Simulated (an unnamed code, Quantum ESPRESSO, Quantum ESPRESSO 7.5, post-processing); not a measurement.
# 1T-SnI2, 1 layer in an electric field

Wanted: polarisability and gap of 1T-SnI2, 1 layer against a perpendicular field.

Calculated with Quantum ESPRESSO 7.5; plane-wave DFT, LDA, GBRV ultrasoft pseudopotentials (geometry and cross-check by the unnamed code with PAW datasets; geometry under PBE).

Report form: the programs' logs are mostly left out.

**1. Starting point**

The cell holds 3 atoms: 2 I and 1 Sn. Its edges and angles: a = 4.590 Å, b = 4.590 Å, c = 18.789 Å, α = 90.0°, β = 90.0°, γ = 120.0°. It derives from SnI2. Vacuum lies along c.

As a file:

```cif
data_structure
_symmetry_space_group_name_H-M 'P 1'
_symmetry_Int_Tables_number 1
_cell_length_a 4.5900
_cell_length_b 4.5900
_cell_length_c 18.7889
_cell_angle_alpha 90.000
_cell_angle_beta 90.000
_cell_angle_gamma 120.000
_cell_volume 342.81
loop_
_atom_site_label
_atom_site_type_symbol
_atom_site_fract_x
_atom_site_fract_y
_atom_site_fract_z
_atom_site_occupancy
I1 I 0.66667 0.33333 0.45240 1
Sn2 Sn 0.00000 0.00000 0.50000 1
I3 I 0.33333 0.66667 0.54760 1
```

This sheet is a model structure: its symmetry is held, and its stability is not tested here.

**2. Geometry from the unnamed code**

The geometry comes first, from a plane-wave PAW code, so that the later runs on this slab share one structure.

File input.yaml:

```yaml
crystal:
  lattice:
    - [4.59, 0.0, 0.0]
    - [-2.295, 3.9750566034, 0.0]
    - [0.0, 0.0, 18.788854382]
  atoms:
    - { symbol: I, position: [0.6666666667, 0.3333333333, 0.4523958634] }
    - { symbol: Sn, position: [0.0, 0.0, 0.5] }
    - { symbol: I, position: [0.3333333333, 0.6666666667, 0.5476041366] }
kpoints:
  mp_grid: { grid: [6, 6, 1] }
hamiltonian:
  xc: pbe
scf:
  occupations: { method: fermi_dirac, width: 0.05 }
  convergence: { dr2_threshold: 1.0e-08 }
efield:
  axis: 3
  dipole_correction: true
  ramp_position: 0.97
  ramp_width: 0.04
relax:
  f_tol: 0.01
  cell: { fix: [c, alpha, beta] }
output:
  write_potential: true
  write_density: true
  volumetric_format: npy
```

Run with:

```bash
dft run input.yaml --threads 4 --pin off --max-ram 8192MiB --backend cpu --events-out ev --progress --plain --runs-dir out
```

Wall time 18 s (4 threads of Arm Neoverse V1, shared host); peak memory 0.62 GiB; 67 s of CPU time.

Step by step:

| step | energy less that of the first step (eV) | largest force component (eV/Å) | pressure (GPa) | volume (Å³) |
| --- | --- | --- | --- | --- |
| 1 | 0.0000 | 4.2085 | 7.11 | 342.81 |
| 2 | -1.8850 | 2.7606 | 4.10 | 355.23 |
| 3 | -2.9009 | 1.7216 | 2.27 | 361.94 |
| 4 | -3.4443 | 0.9029 | 1.01 | 365.49 |
| 5 | -3.6650 | 0.2784 | 0.18 | 362.82 |
| 6 | -3.7042 | 0.0149 | -0.12 | 352.69 |
| 7 | -3.7081 | 0.0358 | -0.11 | 347.68 |
| 8 | -3.7106 | 0.0150 | -0.02 | 341.72 |
| 9 | -3.7107 | 0.0018 | 0.00 | 341.49 |
| 10* | -3.7106 | 0.0018 | -0.01 | 341.49 |

Relaxation steps marked * repeat the geometry before them on a plane-wave basis chosen anew for their cell, so energy and pressure can jump there.

```
cell as run  before  after  change
      a (Å)   4.590  4.581  -0.2 %
      b (Å)   4.590  4.581  -0.2 %
```

The atoms that moved most (Å, along periodic axes as changes of fractional coordinates times the final cell, across vacuum about the mean position):

| atom | dx | dy | dz | length |
| --- | --- | --- | --- | --- |
| I1 | 0.000 | 0.000 | -0.948 | 0.948 |
| I3 | 0.000 | 0.000 | 0.948 | 0.948 |

The relaxed structure:

```xyz
3
Lattice="4.5811 0.0000 0.0000 -2.2906 3.9674 0.0000 0.0000 0.0000 18.7889" Properties=species:S:1:pos:R:3
I     2.2906    1.3225    7.5517
Sn    0.0000    0.0000    9.3944
I     0.0000    2.6449   11.2372
```

This step gave:

* free energy: -21051.6201 eV
* Fermi energy: -0.9553 eV
* gap by band count: 2.069 eV
* symmetry operations: 6
* dipole along the normal: -3.47e-5 e·Å
* vacuum level at the upper face over a Fermi level inside the gap: 4.942 eV
* vacuum level at the lower face over a Fermi level inside the gap: 4.941 eV

**3. SCF with pw.x: no field**

The zero-field run is the reference. tefield and dipfield are on already, so that all runs share k-points and boundary.

Level of this step: plane-wave DFT, LDA, GBRV ultrasoft pseudopotentials (Quantum ESPRESSO 7.5).

File f0.in:

```
&control
  prefix = 'f0'
  outdir = './out'
  pseudo_dir = './pseudo'
  calculation = 'scf'
  tprnfor = .true.
  tefield = .true.
  dipfield = .true.
/
&system
  ibrav = 0
  nat = 3
  ntyp = 2
  ecutwfc = 40
  ecutrho = 200
  occupations = 'smearing'
  smearing = 'fd'
  degauss = 0.004
  edir = 3
  emaxpos = 0.97
  eopreg = 0.04
  eamp = 0.0
/
&electrons
  conv_thr = 1e-09
  mixing_beta = 0.4
  electron_maxstep = 120
  mixing_mode = 'plain'
/
ATOMIC_SPECIES
  I   126.9045  i_lda_v1.uspp.F.UPF
  Sn  118.7100  sn_lda_v1.4.uspp.F.UPF
CELL_PARAMETERS angstrom
  4.58113502946374 -0.00000000000000 0.00000000000000
  -2.29056751473187 3.96737931368238 -0.00000000000000
  0.00000000000000 0.00000000000000 18.78885438200000
ATOMIC_POSITIONS crystal
  I   0.666666666667 0.333333333333 0.401924135219
  Sn  0.000000000000 -0.000000000000 0.500000036772
  I   0.333333333333 0.666666666667 0.598075828009
K_POINTS automatic
  6 6 1 0 0 0
```

Run with:

```bash
OMP_NUM_THREADS=1 mpirun -n 4 pw.x -nk 2 -in f0.in > f0.out
```

This step gave:

```
free energy                          : -3923.4202 eV
Fermi energy                         : -1.781 eV
dipole along the normal              : 0 e·Å
valence top, on the run's zero       : -2.819 eV
conduction bottom, on the run's zero : -0.8778 eV
gap by band count                    : 1.941 eV
```

The run needed 13 iterations to bring the estimated error under 1e-09 Ry; the largest force on any atom, held or free, is 0.38 eV/Å.

**4. Potential by pp.x**

The vacuum level is read from the electrostatic potential (plot_num = 11), averaged over planes.

File f0.pot.in:

```
&inputpp
  prefix = 'f0'
  outdir = './out'
  filplot = 'f0.pot.dat'
  plot_num = 11
/
```

Run with:

```bash
OMP_NUM_THREADS=1 mpirun -n 4 pp.x -in f0.pot.in > f0.pot.out
```

Read from the output:

| Quantity | Value |
| --- | --- |
| slope of the potential above | 4.45e-5 eV/Å |
| upper vacuum line continued to the top atoms, over the valence top | 6.296 eV |
| slope of the potential below | -2.81e-5 eV/Å |
| lower vacuum line continued to the bottom atoms, over the valence top | 6.296 eV |
| vacuum level at the upper face over the valence top of the mesh | 6.296 eV |
| vacuum level at the lower face over the valence top of the mesh | 6.296 eV |

The vacuum is flat to 0.1 meV/Å, so its level is well defined. Inside the slab the curve depends on the local part of the pseudopotentials; only the vacuum level has a meaning of its own.

**5. Band structure: no field**

A bands run reads the converged density and follows the path given under K_POINTS.

f0.bands.in is the input of step 3 with these lines changed:

```diff
@@ -1,7 +1,6 @@
 &control
-  prefix = 'f0'
+  prefix = 'f0.bands'
   outdir = './out'
   pseudo_dir = './pseudo'
-  calculation = 'scf'
-  tprnfor = .true.
+  calculation = 'bands'
   tefield = .true.
@@ -22,8 +21,9 @@
   eamp = 0.0
+  nbnd = 20
 /
 &electrons
-  conv_thr = 1e-09
+  conv_thr = 1e-07
   mixing_beta = 0.4
   electron_maxstep = 120
-  mixing_mode = 'plain'
+  mixing_mode = 'local-TF'
 /
@@ -40,3 +40,7 @@
   I   0.333333333333 0.666666666667 0.598075828009
-K_POINTS automatic
-  6 6 1 0 0 0
+K_POINTS crystal_b
+4
+  0.0000000000 0.0000000000 0.0000000000 14
+  0.5000000000 0.0000000000 0.0000000000 14
+  0.3333333333 0.3333333333 0.0000000000 14
+  0.0000000000 0.0000000000 0.0000000000 1
```

Run with:

```bash
cp -r out/f0.save out/f0.bands.save
cp out/f0.xml out/f0.bands.xml
OMP_NUM_THREADS=1 mpirun -n 4 pw.x -nk 4 -in f0.bands.in > f0.bands.out
```

Read from the output:

```
valence top, on the run's zero : -2.789 eV
gap by band count              : 1.911 eV
```

Band numbers count within the set of bands kept for display. The electronic bands at the labelled points (eV, zero at the highest filled level of the SCF mesh; v1 is the highest filled band, c1 the lowest empty one):

```
  point     v4     v3     v2     v1    c1    c2    c3    c4
      Γ  -1.08  -0.89  -0.89  -0.39  1.94  2.88  2.88  5.46
halfway  -1.63  -1.17  -0.87  -0.09  2.59  3.33  3.49  5.72
      M  -1.98  -1.14  -0.99  -0.58  2.79  3.58  3.82  5.19
halfway  -2.15  -1.20  -1.12  -0.23  3.28  3.45  3.84  5.67
      K  -2.47  -1.19  -1.19  -0.08  3.49  3.49  3.98  6.77
halfway  -1.56  -1.22  -1.01   0.00  2.95  3.22  3.55  5.91
      Γ  -1.08  -0.89  -0.89  -0.39  1.94  2.88  2.88  5.46
```

Along this path the valence top lies between K and Γ and the conduction bottom at Γ.

**6. SCF with pw.x: field 0.1 V/Å**

eamp is the field in Hartree atomic units (1 a.u. = 51.42 V/Å). With dipfield on, it is the field in the vacuum beside an isolated sheet. The run starts from the density of the one before.

f1.in is the input of step 3 with these lines changed:

```diff
@@ -1,3 +1,3 @@
 &control
-  prefix = 'f0'
+  prefix = 'f1'
   outdir = './out'
@@ -21,3 +21,3 @@
   eopreg = 0.04
-  eamp = 0.0
+  eamp = 0.00194469
 /
@@ -28,2 +28,3 @@
   mixing_mode = 'plain'
+  startingpot = 'file'
 /
```

Run with:

```bash
cp -r out/f0.save out/f1.save
OMP_NUM_THREADS=1 mpirun -n 4 pw.x -nk 2 -in f1.in > f1.out
```

Read from the output:

* free energy: -3923.4230 eV
* Fermi energy: -1.768 eV
* dipole along the normal: 0.05657 e·Å
* valence top, on the run's zero: -2.806 eV
* conduction bottom, on the run's zero: -0.8652 eV
* gap by band count: 1.941 eV

The dipole goes from 0.0000 to 0.0566 e Å, 0.5657 e Å per V/Å.

**7. Electrostatic potential**

File f1.pot.in:

```
&inputpp
  prefix = 'f1'
  outdir = './out'
  filplot = 'f1.pot.dat'
  plot_num = 11
/
```

Run with:

```bash
OMP_NUM_THREADS=1 mpirun -n 4 pp.x -in f1.pot.in > f1.pot.out
```

Read from the output:

- slope of the potential above: 0.1000 eV/Å
- upper vacuum line continued to the top atoms, over the valence top: 6.199 eV
- slope of the potential below: 0.09997 eV/Å
- lower vacuum line continued to the bottom atoms, over the valence top: 6.394 eV

The slope in the vacuum is 0.100 eV/Å for an applied 0.10 V/Å, as it should be.

**8. Ground state: field 0.2 V/Å**

f2.in is the input of step 6 with these lines changed:

```diff
@@ -1,3 +1,3 @@
 &control
-  prefix = 'f1'
+  prefix = 'f2'
   outdir = './out'
@@ -21,3 +21,3 @@
   eopreg = 0.04
-  eamp = 0.00194469
+  eamp = 0.00388938
 /
```

Run with:

```bash
cp -r out/f0.save out/f2.save
OMP_NUM_THREADS=1 mpirun -n 4 pw.x -nk 2 -in f2.in > f2.out
```

Numbers from this step:

```
free energy                          : -3923.4315 eV
Fermi energy                         : -1.756 eV
dipole along the normal              : 0.1132 e·Å
valence top, on the run's zero       : -2.794 eV
conduction bottom, on the run's zero : -0.8535 eV
```

The dipole goes from 0.0000 to 0.1132 e Å, 0.5660 e Å per V/Å.

**9. Electrostatic potential**

File f2.pot.in:

```
&inputpp
  prefix = 'f2'
  outdir = './out'
  filplot = 'f2.pot.dat'
  plot_num = 11
/
```

Run with:

```bash
OMP_NUM_THREADS=1 mpirun -n 4 pp.x -in f2.pot.in > f2.pot.out
```

This step gave:

- slope of the potential above: 0.2000 eV/Å
- upper vacuum line continued to the top atoms, over the valence top: 6.104 eV
- slope of the potential below: 0.2000 eV/Å
- lower vacuum line continued to the bottom atoms, over the valence top: 6.494 eV

The slope in the vacuum is 0.200 eV/Å for an applied 0.20 V/Å, as it should be.

**10. Band structure: field 0.2 V/Å**

f2.bands.in is the input of step 5 with these lines changed:

```diff
@@ -1,3 +1,3 @@
 &control
-  prefix = 'f0.bands'
+  prefix = 'f2.bands'
   outdir = './out'
@@ -20,3 +20,3 @@
   eopreg = 0.04
-  eamp = 0.0
+  eamp = 0.00388938
   nbnd = 20
```

Run with:

```bash
cp -r out/f2.save out/f2.bands.save
cp out/f2.xml out/f2.bands.xml
OMP_NUM_THREADS=1 mpirun -n 4 pw.x -nk 4 -in f2.bands.in > f2.bands.out
```

This step gave:

- valence top, on the run's zero: -2.764 eV
- gap by band count: 1.911 eV

Band numbers count within the set of bands kept for display. The electronic bands at the labelled points (eV, zero at the highest filled level of the SCF mesh; v1 is the highest filled band, c1 the lowest empty one):

```csv
point,v4,v3,v2,v1,c1,c2,c3,c4
Γ,-1.08,-0.89,-0.89,-0.39,1.94,2.88,2.88,5.10
halfway,-1.63,-1.17,-0.87,-0.09,2.59,3.33,3.48,5.60
M,-1.98,-1.14,-0.99,-0.58,2.79,3.58,3.82,5.19
halfway,-2.15,-1.20,-1.12,-0.23,3.28,3.45,3.84,5.67
K,-2.47,-1.21,-1.18,-0.08,3.49,3.49,3.98,6.74
halfway,-1.56,-1.22,-1.01,0.00,2.95,3.22,3.55,5.79
Γ,-1.08,-0.89,-0.89,-0.39,1.94,2.88,2.88,5.10
```

Upper empty bands that drop with the field can be states of the vacuum, held by the sawtooth; they depend on the cell's width.

Along this path the valence top lies between K and Γ and the conduction bottom at Γ.

**11. Self-consistent run: field 0.4 V/Å**

f3.in is the input of step 8 with these lines changed:

```diff
@@ -1,3 +1,3 @@
 &control
-  prefix = 'f2'
+  prefix = 'f3'
   outdir = './out'
@@ -21,3 +21,3 @@
   eopreg = 0.04
-  eamp = 0.00388938
+  eamp = 0.00777876
 /
```

Run with:

```bash
cp -r out/f0.save out/f3.save
OMP_NUM_THREADS=1 mpirun -n 4 pw.x -nk 2 -in f3.in > f3.out
```

Numbers from this step:

| Item | Value |
| --- | --- |
| free energy | -3923.4655 eV |
| Fermi energy | -1.734 eV |
| dipole along the normal | 0.2265 e·Å |
| valence top, on the run's zero | -2.772 eV |
| conduction bottom, on the run's zero | -0.8331 eV |
| gap by band count | 1.939 eV |

The dipole goes from 0.0000 to 0.2265 e Å, 0.5663 e Å per V/Å.

**12. Potential by pp.x**

File f3.pot.in:

```
&inputpp
  prefix = 'f3'
  outdir = './out'
  filplot = 'f3.pot.dat'
  plot_num = 11
/
```

Run with:

```bash
OMP_NUM_THREADS=1 mpirun -n 4 pp.x -in f3.pot.in > f3.pot.out
```

Numbers from this step:

* slope of the potential above: 0.4000 eV/Å
* upper vacuum line continued to the top atoms, over the valence top: 5.915 eV
* slope of the potential below: 0.3999 eV/Å
* lower vacuum line continued to the bottom atoms, over the valence top: 6.696 eV

The slope in the vacuum is 0.400 eV/Å for an applied 0.40 V/Å, as it should be.

Each curve counts from the valence top of its own run.

The potential energy (potential at 0 V/Å) oscillates, so the rows of the table below give means over windows of 1 Å about each position, cut where the curve ends. Its maxima inside the range that stand out by 2 % of the span (Å: eV): 8.5: -0.182, 10.3: -0.182. Its minima: 7.6: -7.95, 9.4: -5.86, 11.2: -7.95.

The runs together. The potential energy by z; means over each step:

```csv
z (Å),potential at 0 V/Å (eV),potential at 0.1 V/Å (eV),potential at 0.2 V/Å (eV),potential at 0.4 V/Å (eV)
0,6.30,5.73,5.17,4.05
1,6.30,5.74,5.18,4.08
2,6.30,5.84,5.38,4.48
3,6.30,5.94,5.58,4.88
4,6.29,6.04,5.78,5.27
5,6.26,6.11,5.95,5.63
6,5.65,5.58,5.51,5.37
7,-1.91,-1.93,-1.95,-2.00
8,-4.44,-4.45,-4.46,-4.48
9,-3.44,-3.45,-3.45,-3.46
10,-2.36,-2.36,-2.35,-2.34
11,-5.82,-5.81,-5.80,-5.78
12,0.625,0.656,0.686,0.748
13,5.95,6.04,6.13,6.31
14,6.28,6.46,6.64,7.01
15,6.30,6.57,6.86,7.42
16,6.30,6.68,7.06,7.82
17,6.30,6.78,7.26,8.22
18,6.30,6.81,7.31,8.34
```

**13. Bands along a path: field 0.4 V/Å**

f3.bands.in is the input of step 10 with these lines changed:

```diff
@@ -1,3 +1,3 @@
 &control
-  prefix = 'f2.bands'
+  prefix = 'f3.bands'
   outdir = './out'
@@ -20,3 +20,3 @@
   eopreg = 0.04
-  eamp = 0.00388938
+  eamp = 0.00777876
   nbnd = 20
```

Run with:

```bash
cp -r out/f3.save out/f3.bands.save
cp out/f3.xml out/f3.bands.xml
OMP_NUM_THREADS=1 mpirun -n 4 pw.x -nk 4 -in f3.bands.in > f3.bands.out
```

Read from the output:

```
valence top, on the run's zero       : -2.742 eV
conduction bottom, on the run's zero : -0.8332 eV
gap by band count                    : 1.909 eV
```

Band numbers count within the set of bands kept for display. The electronic bands at the labelled points (eV, zero at the highest filled level of the SCF mesh; v1 is the highest filled band, c1 the lowest empty one):

```
  point     v4     v3     v2     v1    c1    c2    c3    c4
      Γ  -1.09  -0.88  -0.88  -0.38  1.94  2.88  2.88  4.48
halfway  -1.64  -1.17  -0.87  -0.09  2.59  3.33  3.48  5.06
      M  -1.99  -1.13  -0.99  -0.58  2.78  3.58  3.81  5.18
halfway  -2.15  -1.20  -1.12  -0.23  3.27  3.44  3.84  5.66
      K  -2.48  -1.22  -1.16  -0.08  3.49  3.49  3.98  6.66
halfway  -1.57  -1.22  -1.01   0.00  2.95  3.22  3.54  5.26
      Γ  -1.09  -0.88  -0.88  -0.38  1.94  2.88  2.88  4.48
```

Upper empty bands that drop with the field can be states of the vacuum, held by the sawtooth; they depend on the cell's width.

Along this path the valence top lies between K and Γ and the conduction bottom at Γ.

**14. Density by pp.x**

plot_num = 0 writes the valence density.

File f0.rho.in:

```
&inputpp
  prefix = 'f0'
  outdir = './out'
  filplot = 'f0.rho.dat'
  plot_num = 0
/
```

Run with:

```bash
OMP_NUM_THREADS=1 mpirun -n 4 pp.x -in f0.rho.in > f0.rho.out
```

This step gave:

```
electrons by integration : 28.00 e
```

Mean over planes. The valence density, planar mean by z:

z (Å), valence density, planar mean (e/Å³) and a bar:
```
      4.0      0.000 
      4.5      0.000 
      5.0      0.001 
      5.5      0.005 
      6.0      0.022 #
      6.5      0.083 ####
      7.0      0.166 #######
      7.5      0.209 #########
      8.0      0.197 #########
      8.5      0.199 #########
      9.0      0.457 ####################
      9.5      0.678 ##############################
     10.0      0.273 ############
     10.5      0.202 #########
     11.0      0.200 #########
     11.5      0.182 ########
     12.0      0.141 ######
     12.5      0.049 ##
     13.0      0.012 #
     13.5      0.003 
     14.0      0.001 
     14.5      0.000 
     15.0      0.000
```

Valence density in the ca plane at fractional y = 0.333, with atoms of I within 0.2 Å of it. It is the smooth field of the valence electrons, not physical close to the nuclei.

Ten steps, logarithmic in the rise over the least value, from '0' (0.0 e/Å³) to '9' (1.0 e/Å³), each cell a mean:
```
00000000000001356777544444443210000000000000
00000000000012478888753222221100000000000000
00000000000013588998853211111000000000000000
00000000000013688998853211111000000000000000
00000000000012578888753222221100000000000000
00000000000001357887644334433110000000000000
00000000000001234555555555554210000000000000
00000000000000112334455666665310000000000000
00000000000000012334456666665320000000000000
00000000000000134555555556654310000000000000
```
Columns run along c (18.8 Å), rows up along a (4.6 Å). Atoms in or near the plane, at fractional coordinates: I at (0.40, 0.67).

The density integrates to 28.000 electrons, as the 28 of the input ask.

**15. Valence density**

File f2.rho.in:

```
&inputpp
  prefix = 'f2'
  outdir = './out'
  filplot = 'f2.rho.dat'
  plot_num = 0
/
```

Run with:

```bash
OMP_NUM_THREADS=1 mpirun -n 4 pp.x -in f2.rho.in > f2.rho.out
```

**16. Charge moved by a field of 0.2 V/Å**

Numbers from this step:

- largest charge moved across a plane: 0.001053 e/Å²
- dipole step: -1.127 eV

Table of planar mean by z:

| z (Å) | planar mean (e/Å³) |
| --- | --- |
| 1 | 9.3e-9 |
| 2 | 9.5e-8 |
| 3 | 9.9e-7 |
| 4 | 1.0e-5 |
| 5 | 9.1e-5 |
| 6 | 4.8e-4 |
| 7 | 3.5e-4 |
| 8 | 8.1e-5 |
| 9 | -8.2e-5 |
| 10 | 8.5e-5 |
| 11 | -9.5e-5 |
| 12 | -5.1e-4 |
| 13 | -3.6e-4 |
| 14 | -5.3e-5 |
| 15 | -5.0e-6 |
| 16 | -4.2e-7 |
| 17 | -3.4e-8 |

The running integral, electrons below z by z:

z (Å), running integral, electrons below z (e/Å²) and a bar:
```
      2.0    0.00000 
      2.5    0.00000 
      3.0    0.00000 
      3.5    0.00000 
      4.0    0.00000 
      4.5    0.00002 
      5.0    0.00005 #
      5.5    0.00013 ####
      6.0    0.00032 #########
      6.5    0.00062 ##################
      7.0    0.00086 #########################
      7.5    0.00098 ############################
      8.0    0.00104 ##############################
      8.5    0.00105 ##############################
      9.0    0.00101 #############################
      9.5    0.00100 #############################
     10.0    0.00104 ##############################
     10.5    0.00105 ##############################
     11.0    0.00101 #############################
     11.5    0.00090 ##########################
     12.0    0.00071 ####################
     12.5    0.00040 ###########
     13.0    0.00017 #####
     13.5    0.00006 ##
     14.0    0.00002 #
     14.5    0.00001 
     15.0    0.00000 
     15.5    0.00000 
     16.0    0.00000 
     16.5    0.00000
```

[end of part 1 of 2]

[Logs are printed without paths, hosts, clocks, repeated set-up lines and the standing remarks that a program may print on its own settings, such as how far it seeks lower states.]

[Hosts, paths, dates, database ids (printed as entryN), source tags and the programs' standing remarks are cut or masked in the printed files.]

[Maps of the electrostatic potential energy from the unnamed code leave out the sawtooth potential of an applied field or a dipole correction, so their vacuum need not be flat; planar profiles and work functions include it.]
